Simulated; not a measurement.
Computed results, one entry a study.

### Ag(111) / 3.5 Å vacuum / Cd(0001) under bias

The cell holds 20 atoms: 11 Ag and 9 Cd. Cell: a = 2.889 Å, b = 2.889 Å, c = 64.976 Å, α = 90.0°, β = 90.0°, γ = 120.0°. It derives from Ag and Cd. Regions: left lead, 11 atoms (11 Ag); right lead, 9 atoms (9 Cd). Vacuum lies along c.

- method: plane-wave DFT, PBE, PAW files; density and current solved under bias between two reservoirs (Landauer), atoms on ideal sites; PAW set soft_1 (and 2 further levels or steps)
- program: unnamed code
- settings of one run: cutoff 420 eV, 8×8×1 k-mesh, Fermi-Dirac occupations, smearing width 0.1 eV, left face Ag(111), right face Cd(0001), gap 3.5 A, plane to plane, PAW set soft 1
- cost: 2 runs, 8.4 min in all on 4 threads of Intel Xeon Platinum 8375C at 2.90GHz (Ice Lake), shared host (the runs of this entry)
- notes: The program’s warnings: xc potential rough in thin density.
- conductance at 0 V: 3.4e14 S/m²
- current density at -0.6 V: -1.98e14 A/m²
- current density at -0.3 V: -1.00e14 A/m²
- current density at 0.3 V: 1.01e14 A/m²
- current density at 0.6 V: 2.03e14 A/m²
- voltage drop at 0.6 V: 0.485 V

The junction passes 2.0e14 A/m² at 0.6 V and has a conductance of 3.4e14 S/m² at 0 V. With 0.31 G0 per surface cell the junction lies between tunnelling and contact.

[Hosts, paths, dates, database ids (printed as entryN), source tags and the programs' standing remarks are cut or masked in the printed files.]
